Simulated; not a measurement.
# What other settings do to the phonons of SiTe2 monolayer (2H)

Aim: a phonon run on SiTe2 monolayer (2H) at the usual settings, then tests of other inputs against it.

Calculated with an electronic-structure code; DFT PBE, scalar-relativistic, plane waves, PAW.

**1. Set-up**

The cell holds 3 atoms: 1 Si and 2 Te. Cell: a = 3.576 Å, b = 3.576 Å, c = 31.000 Å, α = 90.0°, β = 90.0°, γ = 120.0°. Vacuum lies along c.

**2. Linear response at the zone centre**

The cell comes from relaxations at this level that are not shown. The zone centre comes first: it holds the modes that light can see, as far as symmetry allows. No field response is asked, since the mesh shows no gap.

The input, input.yaml:

```yaml
crystal:
  lattice:
    - [3.5762800656, 0.0, 0.0]
    - [-1.7881400328, 3.0971493879, 0.0]
    - [0.0, 0.0, 31.0]
  atoms:
    - { symbol: Si, position: [0.3333333333, 0.6666666667, 0.3225806452] }
    - { symbol: Te, position: [0.6666666667, 0.3333333333, 0.3840501299] }
    - { symbol: Te, position: [0.6666666667, 0.3333333333, 0.2611111605] }
  periodic: [true, true, false]
kpoints:
  mp_grid: { grid: [18, 18, 1] }
hamiltonian:
  xc: pbe
scf:
  occupations: { method: methfessel_paxton, width: 0.15 }
output:
  eigenvalues: true
phonons:
  method: dfpt
```

Run with:

```sh
dft run input.yaml --threads 8 --pin off --max-ram 14336MiB --backend cpu --events-out ev --progress --plain --runs-dir out
```

Numbers of over 12 decimals in the logs are rounded to 6 here.

The log of the run:

```text
Warning: crystal.symmetry: narrowed to the stabiliser of the run's FFT grids — unitary ops 12 → 6. A phonons.method: dfpt run fills in the rows of the dynamical matrix that it does not solve by its symmetry operations, which is exact only for operations that map its FFT grids onto themselves: filled in by any other, the frequencies could depend on the order in which like atoms are typed, or, by more than the grids' own error, on where the crystal sits among the grids' points. Excluded: 6 operations. The run can therefore solve more perturbations, solve them on more k-points, or both, and cost more. [rest of the remark cut]
Engine: dft, x86_64-unknown-linux-gnu
Pseudopotentials: kind: paw
Pseudopotential: Si, paw, valence charge 4, recommended cutoff 420 eV (normal), Si.paw
Pseudopotential: Te, paw, valence charge 16, recommended cutoff 420 eV (normal), Te.paw
Functional definition: PBE
  parameter kappa = 0.804
  parameter beta = 0.066725
  exchange = pbe_x(kappa = kappa, mu = beta*pi^2/3)
  correlation = pbe_c(beta = beta)
Crystal: 3 atoms, lattice volume = 343.364 Å³
Basis set: ecut = 420 eV, 6601 PW (Γ), exchange–correlation on 48×48×432 points (8 copies of the dense FFT grid, shifted against one another)
Bands: 22, of which v1, the nominal top of the filled ones, is band 18 counted from 1 (17 counted from 0)
Symmetry: 12 space group operations
k-points: 91 of 324 (irreducible under 2 space group operations, time reversal used)
Non-local potential: Si, projectors of the file, l = 0: 2, l = 1: 2, l = 2: 2
Non-local potential: Te, projectors of the file, l = 0: 2, l = 1: 2, l = 2: 2, l = 3: 2
PAW form: soft (Blöchl's): semilocal exchange-correlation on the pseudo side does not see the compensation charge
PAW one-centre angular grid: Si, 110 points (default); XC on 64 Gauss nodes
PAW one-centre angular grid: Te, 590 points (default); XC on 64 Gauss nodes
Initial density: superposition of atomic densities (neutral atoms: chi_scale 0, normalization atom), corrected by the library's trained network
Initial wavefunctions: pseudopotential atomic-orbital guess
Functional: x = pbe(κ = 0.804, μ = 0.219515), c = pbe(β = 0.066725)
SCF iter   1: F=—  HF=-14594.842286 eV  |F-HF|=—  |Δ(HF+E_count)|=         —  Δρ=1.46e-3  dr2=7.80e-3  ethr=1.77e-3  ⟨swp⟩=13.3  Hψ=14970  notcnv=0
preconditioner: auto → LDOS  [insulator: Δε(μ)=0.108 eV  Ē_g=7.934 eV  σ=0.150 eV  W_gap=0.51  n_scr=18 (ndim 8)  ℏωp=8.0 eV  f_vac=0.735  D(μ)=1.32/eV (n_scr^D=8)  ε∞_Penn≈2.0  β→1.0]
SCF iter   2: F=—  HF=-14594.842973 eV  |F-HF|=—  |Δ(HF+E_count)|=   6.87e-4  S|Δr|=    0.00e0  Δρ=4.58e-4  dr2=9.74e-4  ethr=2.17e-5  ⟨swp⟩=3.3  Hψ=5260  notcnv=0  defer=16
SCF iter   3: F=—  HF=-14594.843086 eV  |F-HF|=—  |Δ(HF+E_count)|=   1.12e-4  S|Δr|=    0.00e0  Δρ=3.29e-4  dr2=8.81e-4  ethr=2.71e-6  ⟨swp⟩=3.0  Hψ=4276  notcnv=0  defer=16
SCF iter   4: F=—  HF=-14594.842916 eV  |F-HF|=—  |Δ(HF+E_count)|=   1.70e-4  S|Δr|=    0.00e0  Δρ=1.38e-4  dr2=9.61e-5  ethr=2.45e-6  ⟨swp⟩=3.2  Hψ=4075  notcnv=0  defer=16
SCF iter   5: F=—  HF=-14594.842893 eV  |F-HF|=—  |Δ(HF+E_count)|=   2.32e-5  S|Δr|=    0.00e0  Δρ=2.28e-5  dr2=5.18e-6  ethr=2.67e-7  ⟨swp⟩=2.1  Hψ=3764  notcnv=0  defer=16
SCF iter   6: F=—  HF=-14594.842893 eV  |F-HF|=—  |Δ(HF+E_count)|=   5.47e-8  S|Δr|=    0.00e0  Δρ=7.35e-6  dr2=5.43e-7  ethr=1.44e-8  ⟨swp⟩=3.5  Hψ=4174  notcnv=0  defer=16
SCF iter   7: F=—  HF=-14594.842928 eV  |F-HF|=—  |Δ(HF+E_count)|=   3.49e-5  S|Δr|=    0.00e0  Δρ=1.11e-6  dr2=5.72e-9  ethr=1.51e-9  ⟨swp⟩=3.2  Hψ=4348  notcnv=0  defer=17
SCF iter   8: F=—  HF=-14594.842928 eV  |F-HF|=—  |Δ(HF+E_count)|=   1.66e-9  S|Δr|=    0.00e0  Δρ=3.89e-7  dr2=1.08e-9  ethr=1.59e-11  ⟨swp⟩=3.9  Hψ=4698  notcnv=0  defer=17
SCF iter   9: F=—  HF=-14594.842928 eV  |F-HF|=—  |Δ(HF+E_count)|=  5.71e-10  S|Δr|=    0.00e0  Δρ=7.75e-8  dr2=3.33e-11  ethr=2.99e-12  ⟨swp⟩=3.3  Hψ=4430  notcnv=0  defer=17
SCF iter  10: F=-14594.842928 eV  HF=-14594.842928 eV  |F-HF|=3.64e-11  |Δ(HF+E_count)|=  2.44e-10  S|Δr|=    0.00e0  Δρ=8.33e-9  dr2=5.09e-13  ethr=1.00e-12  ⟨swp⟩=15.7  Hψ=15683  notcnv=0
SCF 1 converged in 10 iterations: F = -14594.842928 eV  dr2 = 5.09e-13
  greatest PAW one-centre occupation: 0.998 electrons in one spin orbital (limit 2), on the Te atom at site 2 (counted from 0), in its partial waves of l = 2
DFPT response loops at Γ: preconditioner auto → none (partly filled bands, converged f_vac=0.735); β = 0.50; Broyden in place of MSR1
SCF converged after 10 iterations
Stability not checked: this state was not tested for a lower state beside it, because cold or Methfessel-Paxton smearing, or corrected tetrahedra, fill the levels in a way that the test cannot read (fill_not_monotonic; see scf.lower_state_search)
Free energy (F): -14594.842928 eV
Harris-Foulkes:  -14594.842928 eV  (|F-HF|=3.64e-11)
Internal energy: -14594.846073 eV  (E = F + TS)
E sigma→0 (E₀):  -14594.843714 eV
Entropy (-TS):   0.003145 eV (1.048 meV/atom)
Fermi energy:    -4.857937 eV
--- Per-component energies (eV) ---
  E_band       = -991.265790
  E_kinetic    = 399.385951
  E_local      = -61845.673511  (includes V_loc(G=0)·N_el)
  E_nonlocal   = -595.133191
  E_hartree    = 31032.861715
  E_xc         = -303.067604
  E_vxc        = -253.994184  (∫ρ·V_xc dr)
  E_paw        = -9836.579680  (= ΣΔE_a)
  E_vpaw       = -761.573842  (= ΣTr[D̂ρ^β])
  E_aug_tail   = -0.000369  (compensation charges beyond the density's cutoff)
  E_ewald      = 26553.360616
  E_smearing   = 0.003145  (= −TS)
  E_closure    = -0.000000  (closes the sum)
  Σ components = -14594.842928   (vs F -14594.842928, Δ=0.00e0)
--- Band table (eV; the first three rows and the last of 91) ---
  k-point 0: bands = [... 14 lower, -4.2918, -4.2918, -3.6414, -3.1358, -3.1358, -1.2869, -1.2869, -0.8369]
  k-point 1: bands = [... 14 lower, -4.8685, -4.4107, -3.5145, -3.3692, -3.2146, -1.4295 (-1.4295°), -1.1786, -0.7353]
  k-point 2: bands = [... 14 lower, -5.8422, -4.7063, -4.3697, -3.4267, -3.1790, -1.7691 (-1.7691°), -0.9348, -0.5453]
  k-point 90: bands = [... 14 lower, -8.8100, -8.4970, -6.9841, -5.6675, -4.9598, -2.9470, -0.9377, -0.3650]
  ° read free of the cell's end (the report's vacuum.weakly_bound_levels)
--- Phonons (Γ-DFPT): 6 representative perturbations + reference, on 91 of 324 k-points (Σ response iterations 22) ---
  ASR residual: 2.315e-5 → 0.000e0 eV/Å²; symmetrization residual: 6.298e-6 eV/Å²
  The last average, over the group as it would stand without the narrowing to the FFT grids, took up to 2.043e-6 eV/Å² of the zone centre's force constants
  ASR residual per site (eV/Å²): 2.32e-5 1.22e-5 1.01e-5
  Γ frequencies (cm⁻¹): 0.00 0.00 0.00 58.02 58.02 127.98 160.77 160.77 162.73
  non-analytic LO–TO correction: not included (Born effective charges unavailable; polar crystals: no LO–TO splitting at Γ)
```

Run time: 34 s. Hardware: 8 threads of Intel Xeon 6975P-C (Granite Rapids), shared host; peak memory 2.7 GiB; 4 min of CPU time.

In the SCF lines HF is the Harris–Foulkes energy and dr2 the Hartree energy of the density residual, in eV; the loop may stop once dr2 is under the threshold and the program's other checks hold. Hψ counts applications of the Hamiltonian.

Numbers from this step:

```
gap on the k-mesh                                       : 0 eV
sum-rule residual before enforcement                    : 2.32e-5 eV/Å²
point group                                             : -6m2
area per atom                                           : 3.692 Å²
highest optical mode at the zone centre (no LO-TO term) : 162.7 cm⁻¹
lowest optical zone-centre mode                         : 58.02 cm⁻¹
```

Patterns of degenerate modes are one choice out of their space. Modes at Γ, with each element's share of the kinetic energy:

| mode | frequency (cm⁻¹) | symmetry | Si % | Te % |
| --- | --- | --- | --- | --- |
| 1 | 0.0 | acoustic | 10 | 90 |
| 2 | 0.0 | acoustic | 10 | 90 |
| 3 | 0.0 | acoustic | 10 | 90 |
| 4 | 58.0 | E'' | 0 | 100 |
| 5 | 58.0 | E'' | 0 | 100 |
| 6 | 128.0 | A1' | 0 | 100 |
| 7 | 160.8 | E' | 90 | 10 |
| 8 | 160.8 | E' | 90 | 10 |
| 9 | 162.7 | A2'' | 90 | 10 |

Displacements in mode 4 (58.0 cm⁻¹), the largest set to 1:
```
Si1  0.00  0.00  0.00
Te2  1.00 -0.97  0.00
Te3 -1.00  0.97  0.00
```

Displacements in mode 9 (162.7 cm⁻¹), the largest set to 1:
```
Si1  0.00  0.00  1.00
Te2  0.00  0.00 -0.11
Te3  0.00  0.00 -0.11
```

Before it was imposed, the acoustic sum rule was missed by 2.3e-5 eV/Å². Small misses are needed for a sound result but don't prove that mesh and cutoff are converged. The lowest optical mode is real, 58.0 cm⁻¹.

**3. Response at finite wavevector**

Stability and thermal properties need the whole zone. Linear response on a 6×6×1 q mesh gives force constants as far as a supercell of that size would.

Changes to input.yaml since step 2:

```diff
@@ -20 +20,10 @@
   method: dfpt
+  qmesh: [6, 6, 1]
+  temperatures: { t_max: 1000, t_step: 50 }
+  qpath:
+    path:
+      - [0.0, 0.0, 0.0]
+      - [0.5, 0.0, 0.0]
+      - [0.33333333, 0.33333333, 0.0]
+      - [0.0, 0.0, 0.0]
+    npoints: 10
```

The log of the run:

```text
[...]
Crystal: 3 atoms, lattice volume = 343.364 Å³
Basis set: ecut = 420 eV, 6601 PW (Γ), exchange–correlation on 48×48×432 points (8 copies of the dense FFT grid, shifted against one another)
Bands: 22, of which v1, the nominal top of the filled ones, is band 18 counted from 1 (17 counted from 0)
Symmetry: 12 space group operations
k-points: 37 of 324 (irreducible under 6 space group operations, time reversal used)
[...]
SCF iter   1: F=—  HF=-14594.842587 eV  |F-HF|=—  |Δ(HF+E_count)|=         —  Δρ=1.46e-3  dr2=7.64e-3  ethr=1.77e-3  ⟨swp⟩=13.1  Hψ=6052  notcnv=0
[...]
SCF iter  10: F=-14594.842928 eV  HF=-14594.842928 eV  |F-HF|=3.64e-11  |Δ(HF+E_count)|=  2.91e-11  S|Δr|=    0.00e0  Δρ=1.28e-8  dr2=2.15e-12  ethr=1.00e-12  ⟨swp⟩=16.4  Hψ=6460  notcnv=0
SCF 1 converged in 10 iterations: F = -14594.842928 eV  dr2 = 2.15e-12
[...]
phonons: the bands overlap, so this run is a metal and interpolates without the dipole-dipole term. If the crystal is really an insulator or semiconductor, its LO-TO splitting is missing
NSCF: frozen V_eff on 37 k-points
[...]
DFPT response loops at q = (0, 0, 0) (fractional): preconditioner auto → none (partly filled bands, converged f_vac=0.735); β = 0.50; Broyden in place of MSR1
[...]
SCF converged after 10 iterations
[...]
Free energy (F): -14594.842928 eV
[...]
Internal energy: -14594.846073 eV  (E = F + TS)
E sigma→0 (E₀):  -14594.843714 eV
Entropy (-TS):   0.003145 eV (1.048 meV/atom)
Fermi energy:    -4.857938 eV
[...]
--- Band table (eV; the first three rows and the last of 37) ---
  k-point 0: bands = [... 14 lower, -4.2918, -4.2918, -3.6414, -3.1358, -3.1358, -1.2869, -1.2869, -0.8369]
  k-point 1: bands = [... 14 lower, -4.8685, -4.4107, -3.5145, -3.3692, -3.2146, -1.4295 (-1.4295°), -1.1786, -0.7353]
  k-point 2: bands = [... 14 lower, -5.8422, -4.7063, -4.3697, -3.4267, -3.1790, -1.7691 (-1.7691°), -0.9348, -0.5453]
  k-point 36: bands = [... 14 lower, -9.2537, -8.2029, -8.0529, -5.3206, -5.2527, -3.8614, -1.2255, 0.4293]
  ° read free of the cell's end (the report's vacuum.weakly_bound_levels)
--- Phonons (Γ-DFPT): 6 representative perturbations + reference (Σ response iterations 24) ---
  ASR residual: 4.831e-5 → 0.000e0 eV/Å²; symmetrization residual: 1.715e-5 eV/Å²
[...]
ASR residual per site (eV/Å²): 4.83e-5 2.08e-5 1.98e-5
  Γ frequencies (cm⁻¹): 0.00 0.00 0.00 58.02 58.02 127.98 160.77 160.77 162.73
--- Phonons (arbitrary-q DFPT): 7 irreducible q on the 6×6×1 mesh ---
  q = [0.0000, 0.0000, 0.0000] (star 1, of the zone-centre solve; hermiticity 7.69e-6, symmetrization 3.10e-11, taken by the last average 1.49e-7): -0.00 0.00 0.00 58.02 58.02 127.98 160.77 160.77 162.73
  q = [0.0000, 0.1667, 0.0000] (star 6, 9 solved perturbations on 171 of 324 k-point pairs; hermiticity 6.52e-6, symmetrization 1.63e-8, taken by the last average 8.48e-7): -18.15 28.96 49.07 54.30 61.45 110.54 157.96 165.61 176.90
[...]
q = [0.1667, 0.1667, 0.0000] (star 6, 6 solved perturbations in 1485 linear systems a pass and spin channel, the states on 324 of 324 k-point pairs; hermiticity 1.62e-6, symmetrization 3.26e-10, taken by the last average 4.41e-7): -19.96 43.11 62.29 70.16 73.87 105.15 162.58 177.15 214.52
[...]
sum rule: each row above includes the acoustic sum rule's correction from the zone centre's row sums; it moved no ω² by more than (0.68 cm⁻¹)²
  mesh force constants: q→R imaginary residual 1.51e-16; ASR residual 4.831e-5 → 0.000e0 eV/Å²; symmetrization residual 4.441e-15 eV/Å²
  interpolated dispersion: 31 rows × 9 modes
  density of states and harmonic sums: on the 24×24×1 q-mesh, interpolated from the force constants of a 6×6×1 supercell (no non-analytic term)
  largest difference from the sums on the solved wave vectors: F 1.76e-2 eV, S 2.12e-5 and C_V 3.60e-6 eV/K
  zero-point energy: 0.055371 eV/cell   skipped modes (ω ≤ 0): 31, of them read as no rigid motion or as one in doubt: 28 (4.531e-1 modes/cell left out, lowest -27.76 cm⁻¹)   left out of the sums: 5.09e-2 of the cell's modes: C_V's classical limit lies that fraction below 3 k_B per atom; for a crystal, a wire or a layer, F and S can be off by more, and a phonons.interpolated_qmesh denser along its periods is the remedy for the sampling
```

Run time: 7.3 min. Hardware: 8 threads; peak memory 5.2 GiB; 55 min of CPU time.

Numbers from this step:

* sum-rule residual before enforcement: 4.83e-5 eV/Å²
* lowest frequency on the path: -27.76 cm⁻¹
* highest frequency on the path or at a solved wavevector: 247 cm⁻¹
* lowest mode on the q mesh (acoustic modes at Γ apart): -27.76 cm⁻¹

Frequencies (cm⁻¹) solved at each irreducible wavevector; negative means imaginary. Frequencies by wavevector, by row:

| q in reciprocal lattice units | star | mode 1 | mode 2 | mode 3 | mode 4 | mode 5 | mode 6 | mode 7 | mode 8 | mode 9 |
| --- | --- | --- | --- | --- | --- | --- | --- | --- | --- | --- |
| 0 0 0 | 1 | 0 | 0 | 0 | 58 | 58 | 128 | 160.8 | 160.8 | 162.7 |
| 0 0.1667 0 | 6 | -18.1 | 29 | 49.1 | 54.3 | 61.5 | 110.5 | 158 | 165.6 | 176.9 |
| 0 0.3333 0 | 6 | 7.3 | 42.6 | 65.4 | 67.2 | 76.7 | 99.8 | 102.5 | 172.9 | 222.5 |
| 0 -0.5 0 | 3 | -27.8 | 45.3 | 68.3 | 74.2 | 87 | 89.5 | 112.8 | 179.6 | 247 |
| 0.1667 0.1667 0 | 6 | -20 | 43.1 | 62.3 | 70.2 | 73.9 | 105.2 | 162.6 | 177.2 | 214.5 |
| 0.1667 0.3333 0 | 12 | 20.9 | 48.6 | 49.9 | 75.8 | 86 | 101.1 | 139.6 | 184 | 235.2 |
| 0.3333 0.3333 0 | 2 | 38.9 | 54.8 | 68.4 | 70.8 | 99 | 101.6 | 127.4 | 194 | 246.2 |

Symmetry leaves 7 wavevectors to solve. The lowest mode among them, the acoustic zeros apart, lies at q = (0, -0.5, 0) and is imaginary, 27.8i cm⁻¹, so the energy falls along it.

**4. Test: a path without a q mesh**

The change under test: a path without a q mesh. Against the base run the input also has a cap on SCF iterations.

input.yaml, the sections that differ from step 3:

```yaml
scf:
  occupations: { method: methfessel_paxton, width: 0.15 }
  max_iter: 100
phonons:
  method: dfpt
  qpath: { path: [[0, 0, 0], [0.5, 0, 0]], npoints: 10 }
# crystal, kpoints, hamiltonian, output: as in step 3
```

The log of the run:

```text
Error: invalid value for `phonons.qpath`: set with method: dfpt but no qmesh — the dispersion is interpolated from the force constants that qmesh's solves give; without qmesh the run has at most the zone centre's force constants, and it interpolates nothing from them; set qmesh ([4, 4, 4], say), the mesh of wave vectors that is solved, alongside qpath
```

Wall time 0.02 s (8 threads); peak memory 0.044 GiB.

The program refused the input before any cycle.

The program's message: “Error: invalid value for `phonons.qpath`: set with method: dfpt but no qmesh — the dispersion is interpolated from the force constants that qmesh's solves give; without qmesh the run has at most the z …”

The fault put into the input: a path without a q mesh.

**5. Test: response accuracy low**

The change under test: response accuracy low. The key sets when the response loops end. Against the base run the input also has a 2×2×1 q mesh.

input.yaml, the sections that differ from step 4:

```yaml
scf:
  occupations: { method: methfessel_paxton, width: 0.15 }
phonons:
  method: dfpt
  qmesh: [2, 2, 1]
  temperatures: { t_max: 1000, t_step: 50 }
  qpath:
    path:
      - [0.0, 0.0, 0.0]
      - [0.5, 0.0, 0.0]
      - [0.33333333, 0.33333333, 0.0]
      - [0.0, 0.0, 0.0]
    npoints: 10
  response_accuracy: low
# crystal, kpoints, hamiltonian, output: as in step 4
```

The log of the run:

```text
[...]
Crystal: 3 atoms, lattice volume = 343.364 Å³
Basis set: ecut = 420 eV, 6601 PW (Γ), exchange–correlation on 48×48×432 points (8 copies of the dense FFT grid, shifted against one another)
Bands: 22, of which v1, the nominal top of the filled ones, is band 18 counted from 1 (17 counted from 0)
Symmetry: 12 space group operations
k-points: 37 of 324 (irreducible under 6 space group operations, time reversal used)
[...]
SCF iter   1: F=—  HF=-14594.842587 eV  |F-HF|=—  |Δ(HF+E_count)|=         —  Δρ=1.46e-3  dr2=7.64e-3  ethr=1.77e-3  ⟨swp⟩=13.1  Hψ=6052  notcnv=0
[...]
SCF iter  10: F=-14594.842928 eV  HF=-14594.842928 eV  |F-HF|=3.64e-11  |Δ(HF+E_count)|=  2.91e-11  S|Δr|=    0.00e0  Δρ=1.28e-8  dr2=2.15e-12  ethr=1.00e-12  ⟨swp⟩=16.4  Hψ=6460  notcnv=0
SCF 1 converged in 10 iterations: F = -14594.842928 eV  dr2 = 2.15e-12
[...]
SCF converged after 10 iterations
[...]
Free energy (F): -14594.842928 eV
[...]
Internal energy: -14594.846073 eV  (E = F + TS)
E sigma→0 (E₀):  -14594.843714 eV
Entropy (-TS):   0.003145 eV (1.048 meV/atom)
Fermi energy:    -4.857938 eV
[...]
--- Band table (eV; the first three rows and the last of 37) ---
  k-point 0: bands = [... 14 lower, -4.2918, -4.2918, -3.6414, -3.1358, -3.1358, -1.2869, -1.2869, -0.8369]
  k-point 1: bands = [... 14 lower, -4.8685, -4.4107, -3.5145, -3.3692, -3.2146, -1.4295 (-1.4295°), -1.1786, -0.7353]
  k-point 2: bands = [... 14 lower, -5.8422, -4.7063, -4.3697, -3.4267, -3.1790, -1.7691 (-1.7691°), -0.9348, -0.5453]
  k-point 36: bands = [... 14 lower, -9.2537, -8.2029, -8.0529, -5.3206, -5.2527, -3.8614, -1.2255, 0.4293]
  ° read free of the cell's end (the report's vacuum.weakly_bound_levels)
[...]
ASR residual: 2.763e-4 → 0.000e0 eV/Å²; symmetrization residual: 1.431e-4 eV/Å²
[...]
ASR residual per site (eV/Å²): 2.76e-4 2.06e-4 1.89e-4
  Γ frequencies (cm⁻¹): 0.00 0.00 0.00 58.02 58.02 127.98 160.77 160.77 162.72
--- Phonons (arbitrary-q DFPT): 2 irreducible q on the 2×2×1 mesh ---
[...]
interpolated dispersion: 31 rows × 9 modes
[...]
```

Wall time 58 s (8 threads); peak memory 2.3 GiB; 7.1 min of CPU time.

This step gave:

- sum-rule residual before enforcement: 2.76e-4 eV/Å²

Frequencies (cm⁻¹) solved at each irreducible wavevector; negative means imaginary. Frequencies by wavevector, by row:

| q in reciprocal lattice units | star | mode 1 | mode 2 | mode 3 | mode 4 | mode 5 | mode 6 | mode 7 | mode 8 | mode 9 |
| --- | --- | --- | --- | --- | --- | --- | --- | --- | --- | --- |
| 0 0 0 | 1 | 0 | 0 | 0 | 58 | 58 | 128 | 160.8 | 160.8 | 162.7 |
| 0 -0.5 0 | 3 | -27.8 | 45.3 | 68.3 | 74.2 | 87 | 89.5 | 112.8 | 179.6 | 247 |

Patterns of degenerate modes are one choice out of their space. Modes at Γ, with each element's share of the kinetic energy:

(Unchanged from step 2.)

With response accuracy low the modes at Γ move by less than 0.1 cm⁻¹.

(Part 1 of 2 ends here.)

[Logs are printed without paths, hosts, clocks, repeated set-up lines and the standing remarks that a program may print on its own settings, such as how far it seeks lower states.]

[Hosts, paths, dates, database ids (printed as entryN), source tags and the programs' standing remarks are cut or masked in the printed files.]
